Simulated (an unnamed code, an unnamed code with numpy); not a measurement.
# Band extrema and thermoelectric coefficients of GaSb, part 3 of 3

Wanted: the gap, valleys, effective masses and constant-relaxation-time transport of GaSb.

unnamed code; DFT r2SCAN, scalar-relativistic, plane waves, PAW; PAW set soft_1.

So far, gap on the ground-state mesh (eV): step 2 (a first look on a coarse mesh) 0.554; step 3 (relaxing cell and atoms, k-mesh 8×8×8, smearing width 0.02 eV) 0.416; step 8 (k-mesh 8×8×8, smearing width 0.01 eV, other band count) 0.416.

## 9. Transport from the interpolated bands (continued)

Rigid bands, constant relaxation time; rows that the mesh does not resolve are left out; x, y and z agree. Transport, by row:

```csv
T (K),"doping (cm^-3, + holes)",mu - E_VBM (eV),S x (uV/K),sigma/tau x (1/(Ω m s)),kappa_e/tau x (W/(m K s)),S² sigma/tau x (W/(m K² s)),"R_H, B along z (cm³/C)",Lorenz number (1e-8 V²/K²),conductivity mass (m_e),minority/majority carriers,mean S with tau ~ 1/DOS (uV/K)
300,-1.00e21,1.146,-29.8,1.44e20,1.06e15,1.28e11,-0.0051,2.45,0.195,1.00e-21,16.8
300,-3.00e20,0.9193,-38.6,5.61e19,3.94e14,8.35e10,-0.0179,2.34,0.151,2.20e-17,-18.2
300,-1.00e20,0.7936,-73.7,2.21e19,1.49e14,1.20e11,-0.0586,2.25,0.128,8.70e-15,-22.9
300,1.00e17,0.1351,691.6,8.49e15,6.15e10,4.06e9,89.2,2.41,0.332,4.60e-5,586.6
300,1.00e18,0.0751,494.2,8.51e16,5.88e11,2.08e10,8.92,2.3,0.331,4.50e-7,418
300,3.00e18,0.0457,400.6,2.57e17,1.77e12,4.12e10,2.96,2.3,0.329,4.90e-8,324.5
300,1.00e19,0.0111,300.8,8.70e17,6.01e12,7.87e10,0.87,2.3,0.324,3.80e-9,224.3
300,3.00e19,-0.0261,217.6,2.70e18,1.83e13,1.28e11,0.272,2.26,0.314,3.00e-10,143.4
300,1.00e20,-0.081,137.2,9.62e18,5.84e13,1.81e11,0.0716,2.02,0.293,1.10e-11,94.8
300,3.00e20,-0.1655,66.1,3.00e19,1.94e14,1.31e11,0.02,2.15,0.281,1.40e-13,48.9
300,1.00e21,-0.3591,27.1,8.69e19,6.30e14,6.37e10,0.00562,2.42,0.324,2.30e-17,11
600,-1.00e21,1.129,-54.7,1.41e20,2.09e15,4.21e11,-0.00519,2.48,0.2,1.90e-11,14.6
600,-3.00e20,0.9075,-80.2,5.44e19,7.47e14,3.50e11,-0.0181,2.29,0.156,4.70e-9,-28
600,-1.00e20,0.7729,-129.6,2.10e19,2.84e14,3.54e11,-0.0595,2.25,0.134,1.90e-7,6.7
600,-3.00e19,0.673,-177.2,7.55e18,1.28e14,2.37e11,-0.225,2.81,0.112,4.40e-6,29
600,-1.00e18,0.4344,-263.3,4.50e17,1.09e13,3.12e10,-6.86,4.04,0.0634,0.013,-158.1
600,1.00e17,0.2973,-101.8,6.02e16,1.16e13,6.24e8,-34.9,32.2,-,0.47,-342
600,1.00e18,0.2102,496.7,1.04e17,7.45e12,2.55e10,3.49,12,0.277,0.017,-314.3
600,3.00e18,0.1536,484.6,2.85e17,5.39e12,6.69e10,2.22,3.15,0.297,0.0019,74.8
600,1.00e19,0.0896,392,9.43e17,1.09e13,1.45e11,0.703,1.93,0.299,1.70e-4,284.6
600,3.00e19,0.0276,300.1,2.85e18,3.10e13,2.56e11,0.231,1.82,0.297,1.70e-5,237.8
600,1.00e20,-0.0516,201.3,9.66e18,1.05e14,3.92e11,0.0657,1.81,0.292,1.10e-6,156.4
600,3.00e20,-0.1533,117.2,2.90e19,3.39e14,3.99e11,0.0202,1.95,0.291,5.00e-8,85.6
600,1.00e21,-0.3514,56.6,8.60e19,1.20e15,2.75e11,0.00548,2.32,0.328,3.30e-10,27
900,-1.00e21,1.106,-81,1.36e20,2.96e15,8.91e11,-0.00526,2.42,0.208,7.60e-8,4.4
900,-3.00e20,0.8834,-119.5,5.18e19,1.07e15,7.39e11,-0.0185,2.3,0.163,4.50e-6,-25.7
900,-1.00e20,0.7368,-176.5,1.98e19,4.12e14,6.16e11,-0.0605,2.31,0.142,8.80e-5,-4.4
900,-3.00e19,0.6138,-237,6.84e18,1.75e14,3.84e11,-0.227,2.84,0.124,0.0014,-28.9
900,-1.00e19,0.5151,-281.6,2.64e18,9.42e13,2.10e11,-0.717,3.96,0.108,0.015,-88.6
900,-3.00e18,0.4234,-298.6,1.04e18,7.79e13,9.31e10,-1.96,8.28,-,0.14,-155.9
900,-1.00e18,0.3745,-246.9,6.60e17,9.37e13,4.03e10,-2.85,15.8,-,0.48,-194.9
900,-1.00e17,0.3487,-176,5.45e17,1.06e14,1.69e10,-3.01,21.6,-,0.93,-216.4
900,1.00e17,0.3429,-154.8,5.26e17,1.09e14,1.26e10,-2.98,23,-,0.93,-221
900,1.00e18,0.3175,-41.3,4.74e17,1.18e14,8.09e8,-2.5,27.6,-,0.49,-239.6
900,3.00e18,0.2714,195.2,4.97e17,1.12e14,1.89e10,-0.744,25.1,-,0.15,-258.6
900,1.00e19,0.188,381.4,1.02e18,6.64e13,1.48e11,0.434,7.26,0.282,0.018,-140.7
900,3.00e19,0.1001,339,2.85e18,6.19e13,3.28e11,0.205,2.41,0.297,0.002,145.3
900,1.00e20,-0.0068,244.1,9.45e18,1.55e14,5.63e11,0.0623,1.82,0.298,1.50e-4,183
900,3.00e20,-0.1294,157.3,2.79e19,4.77e14,6.91e11,0.0198,1.9,0.303,1.00e-5,115.1
900,1.00e21,-0.3387,84.2,8.45e19,1.67e15,6.00e11,0.00542,2.2,0.333,2.10e-7,45.2
```

Mean of the diagonal. The Seebeck coefficient by p-type doping:

```csv
p-type doping (cm^-3),300 K (μV/K),600 K (μV/K),900 K (μV/K)
1.0e17,692,-102,-155
1.0e18,494,497,-41.3
3.0e18,401,485,195
1.0e19,301,392,381
3.0e19,218,300,339
1.0e20,137,201,244
3.0e20,66.1,117,157
1.0e21,27.1,56.6,84.2
```

The density of states has structure finer than the step of the table below, so its rows give means over 0.1 eV, whole bins alone (the curve runs from -1.5 to 1.9 eV). Peaks (eV: height): -1.46: 1.47, -1.28: 1.45.

Density of states against energy, zero at the valence-band maximum; means over each step:

```csv
energy (eV),density of states (states/eV/cell)
-1.4,1.34
-1.3,1.31
-1.2,1.22
-1.1,0.932
-1.0,0.775
-0.9,0.657
-0.8,0.554
-0.7,0.475
-0.6,0.408
-0.5,0.353
-0.4,0.291
-0.3,0.228
-0.2,0.171
-0.1,0.128
0.0,0.0188
0.1,0
0.2,0
0.3,0
0.4,2.0e-4
0.5,0.00105
0.6,0.00200
0.7,0.0238
0.8,0.0729
0.9,0.106
1.0,0.139
1.1,0.224
1.2,0.402
1.3,0.561
1.4,0.699
1.5,0.847
1.6,1.01
1.7,1.18
1.8,1.39
```

The hot, lightly doped rows show conduction by both carriers. Its onset is set by the gap, which a semilocal level does not get right.

Settings: bands on 16×16×16 points, 940 star functions (5 a point), sums on 99×99×99; no shift of the gap.

The thermal density-of-states mass of electrons, 0.045 mₑ, differs from 0.023 mₑ from the curvature and the valley count: the sum on the mesh is rough for so light a band.

## 10. What came out

| Quantity | Value |
| --- | --- |
| gap | 0.416 eV, direct |
| valence-band maximum | Γ |
| conduction-band minimum | Γ |
| electron masses (mₑ) | 0.0229, 0.0229, 0.0229 |
| hole masses along [100], from the top branch down (mₑ) | 0.261, 0.261, 0.0225 |
| hole masses along [111], from the top branch down (mₑ) | 0.606, 0.606, 0.0206 |
| Seebeck coefficient at 300 K, p-type 1e19 cm⁻³ (x, y, z) | 301, 301, 301 µV/K |

What this shows: GaSb has a direct gap of 0.42 eV at this level, from Γ to Γ, with conductivity masses of 0.023 mₑ (from the curvature) for electrons and 0.33 mₑ (thermal average) for holes. The conduction valley is nearly isotropic. It turns non-parabolic quickly (2.4 per eV), so the mass rises with filling. The valence top is 3-fold degenerate, so holes have several branches whose masses depend on direction. Spin–orbit coupling, left out here, would split a branch off, which lowers the hole density of states and the p-type Seebeck coefficient. At 1e20 cm⁻³ and 300 K the power factor over τ is larger for holes, by a factor of 1.5; equal relaxation times are assumed, which favours heavy bands. At low doping and high temperature, carriers excited across this gap cut the Seebeck coefficient and raise the Lorenz number. In a two-band k·p picture mₑ/m* = 1 + E_P/E_g, which gives a Kane energy of 18 eV: the mass scales with the gap, so a level that opens the gap makes the electrons heavier. Between 1e17 and 1e18 cm⁻³ the Seebeck coefficient of holes falls by 197 µV/K, the (k/e) ln 10 = 198 µV/K a decade of a non-degenerate gas. At 300 K and 1e18 cm⁻³ the holes give a Lorenz number of 2.30e-8 V²/K², against 1.86e-8 for one parabolic band: non-parabolic or further bands raise it, and so does an edge that the interpolation resolves poorly, so the value is rough. Semilocal functionals usually give gaps that are too small, and light masses that are too light along with them. Spin–orbit coupling is left out, which can shift and split bands of the heavier elements. The PAW files were made for PBE, whichever functional acts on the valence electrons.

Wall times in the study that this comes from, which may hold more runs than are used here (unnamed code, GaSb, 2 atoms), all on 4 threads of Intel Xeon at 2.50GHz (Skylake/Cascade Lake), shared host:

| run | level | k-mesh | cutoff | dense mesh | runs | wall time |
| --- | --- | --- | --- | --- | --- | --- |
| SCF | r2SCAN | 6×6×6 | 500 eV | – | 1 | 3.3 s |
| cell relaxation | r2SCAN | 8×8×8 | 500 eV | – | 2 | 9.7 to 19 s each |
| SCF, dense-mesh levels and bands, from a saved state | r2SCAN | 8×8×8 | 500 eV | 16×16×16 | 1 | 13 s |
| SCF and states at listed k-points, from a saved state | r2SCAN | 8×8×8 | 500 eV | – | 3 | 5.2 to 18 s each |
| SCF | r2SCAN, spin-orbit | 8×8×8 | 500 eV | – | 1 | 19 s |
| SCF, dense-mesh levels and bands, from a saved state | r2SCAN, spin-orbit | 8×8×8 | 500 eV | 16×16×16 | 1 | 70 s |
| SCF and states at listed k-points, from a saved state | r2SCAN, spin-orbit | 8×8×8 | 500 eV | – | 3 | 19 to 65 s each |
| SCF | PBEsol | 8×8×8 | 420 eV | – | 1 | 2.6 s |
| SCF, dense-mesh levels and bands, from a saved state | PBEsol | 8×8×8 | 420 eV | 18×18×18 | 1 | 9.2 s |

Each time is that of one step. Some steps read the files of earlier runs, which need not all be listed here.

[Launcher and loader lines and one remark on files are left out of these logs.]

[Logs are printed without paths, hosts, clocks, repeated set-up lines and the standing remarks that a program may print on its own settings, such as how far it seeks lower states.]

[Hosts, paths, dates, database ids (printed as entryN), source tags and the programs' standing remarks are cut or masked in the printed files.]
